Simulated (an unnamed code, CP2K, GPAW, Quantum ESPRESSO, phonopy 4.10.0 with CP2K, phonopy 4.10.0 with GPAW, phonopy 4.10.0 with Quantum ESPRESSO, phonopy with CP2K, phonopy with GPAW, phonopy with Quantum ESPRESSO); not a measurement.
# RbSnH3 (Pm-3m): frozen phonons in the unit cell

Aim: the zone-centre modes of RbSnH3 (Pm-3m) from the forces on displaced atoms, in more than one program.

Main program and level: Quantum ESPRESSO 7.5; DFT PBE, scalar-relativistic, plane waves, JTH PAW pseudopotentials (first level).

The structure was built from a prototype and need not be the compound's stable phase.

### 1. The structure

Symmetry: Pm-3m, No. 221, cubic system. Conventional cell: a = 4.802 Å, b = 4.802 Å, c = 4.802 Å, α = 90.00°, β = 90.00°, γ = 90.00°. Nearest to Rb lie 12 H at 3.40 Å. Sn has 6 H at 2.40 Å nearest. Nearest to H lie 2 Sn at 2.40 Å. Farther neighbours are not listed.

### 2. A probe with smearing

A cheap run with smearing and empty bands tells whether the crystal has a gap, which sets the smearing width and the k meshes later on.

This step: DFT PBE, scalar-relativistic, plane waves, PAW; PAW set soft_1 (unnamed code).

Contents of input.yaml:

```yaml
crystal:
  lattice:
    - [4.802, 0.0, 0.0]
    - [0.0, 4.802, 0.0]
    - [0.0, 0.0, 4.802]
  atoms:
    - { symbol: Rb, position: [0.0, 0.0, 0.0] }
    - { symbol: Sn, position: [0.5, 0.5, 0.5] }
    - { symbol: H, position: [0.5, 0.5, 0.0] }
    - { symbol: H, position: [0.5, 0.0, 0.5] }
    - { symbol: H, position: [0.0, 0.5, 0.5] }
kpoints:
  mp_grid: { grid: [4, 4, 4] }
hamiltonian:
  xc: pbe
  pseudopotentials: { kind: paw, paw: { folder: soft_1 } }
scf:
  occupations: { method: gaussian, width: 0.1 }
output:
  forces: true
  stress: true
  eigenvalues: true
```

Run with:

```sh
$ dft run input.yaml --threads 4 --pin off --max-ram 9216MiB --backend cpu --events-out ev --progress --plain --runs-dir out
```

Planned after this: relaxing the cell, Quantum ESPRESSO PBE; displaced cells, Quantum ESPRESSO PBE (own cell); from forces to phonons, Quantum ESPRESSO PBE (own cell); the level's own cell, GPAW PBE; forces on displaced atoms, GPAW PBE (own cell); from forces to phonons, GPAW PBE (own cell); the two compared: Quantum ESPRESSO PBE JTH PAW 40 (own cell) and GPAW PBE 650 (own cell); forces on displaced atoms, GPAW PBE szp(dzp); forces on displaced atoms, CP2K GFN1-xTB; from forces to phonons, CP2K GFN1-xTB; the two compared: Quantum ESPRESSO PBE JTH PAW 40 (own cell) and CP2K GFN1-xTB; the ladder. Settings of the main run: X PBE, P JTH PAW, cutoff 40 Ry, smearing width 0.00735 Ry, 8×8×8 k-mesh, own relaxed cell on, 1×1×1 supercell, displacement 0.02 Å, n displaced cells 3.

What does the calculation give for the highest and lowest optical mode, Quantum ESPRESSO PBE JTH PAW 40 (own cell); and highest optical zone-centre mode (first level)?

With Quantum ESPRESSO PBE the optical modes of RbSnH3 at the zone centre run from 1121i to 575 cm⁻¹, so the structure is a saddle point at this level. In the first level's cell, CP2K GFN1-xTB misses Quantum ESPRESSO PBE JTH PAW 40 by 15 % of its largest frequency in size (root mean square). Each in its own relaxed cell, GPAW PBE 650 misses Quantum ESPRESSO PBE JTH PAW 40 by 0.54 % of its largest frequency in size (root mean square).

- highest and lowest optical mode, Quantum ESPRESSO PBE JTH PAW 40 (own cell): 575 and -1121 cm⁻¹
- highest and lowest optical mode, GPAW PBE 650 (own cell): 576 and -1133 cm⁻¹
- highest and lowest optical mode, CP2K GFN1-xTB: 718 and -856 cm⁻¹
- highest optical zone-centre mode (no LO-TO term) (first level): 575.2 cm⁻¹

GPAW PBE 650 (own cell) and CP2K GFN1-xTB stand 16 % apart by the same measure. Imaginary modes count as negative numbers here; near zero a small change of the force constants moves a frequency far, so these shares overstate differences in soft modes and another measure could rank the levels otherwise. No phonons were obtained from GPAW PBE szp(dzp). Every level has imaginary modes at the zone centre, so this structure is a saddle point. Fitted and semiempirical models are trusted only near the systems that they were fitted to. These are harmonic frequencies at zero temperature: anharmonic shifts and linewidths and thermal expansion are left out. In a metal the frequencies hang on the k mesh and the smearing, most of all near Kohn anomalies. The structure is a hypothetical one, built on a prototype. The electrons are smeared by 0.0999611 and 0.1 eV in the forces, which acts like an electron temperature; in a metal or semimetal, modes can move by several per cent with it and with the k mesh.

Measured cost of this study's runs, whether or not they are used above (RbSnH3, 5 atoms), on shared hosts:

| program | run | level | k-mesh | cutoff | basis | supercell | hardware | wall time |
| --- | --- | --- | --- | --- | --- | --- | --- | --- |
| unnamed code | SCF | PBE | 4×4×4 | 420 eV | – | – | 4 threads of Arm Neoverse V2 | 0.59 s |

[Host names and launcher messages were left out of these logs when they were recorded.]

[Logs are printed without paths, hosts, clocks, repeated set-up lines and the standing remarks that a program may print on its own settings, such as how far it seeks lower states.]

[Hosts, paths, dates, database ids (printed as entryN), source tags and the programs' standing remarks are cut or masked in the printed files.]
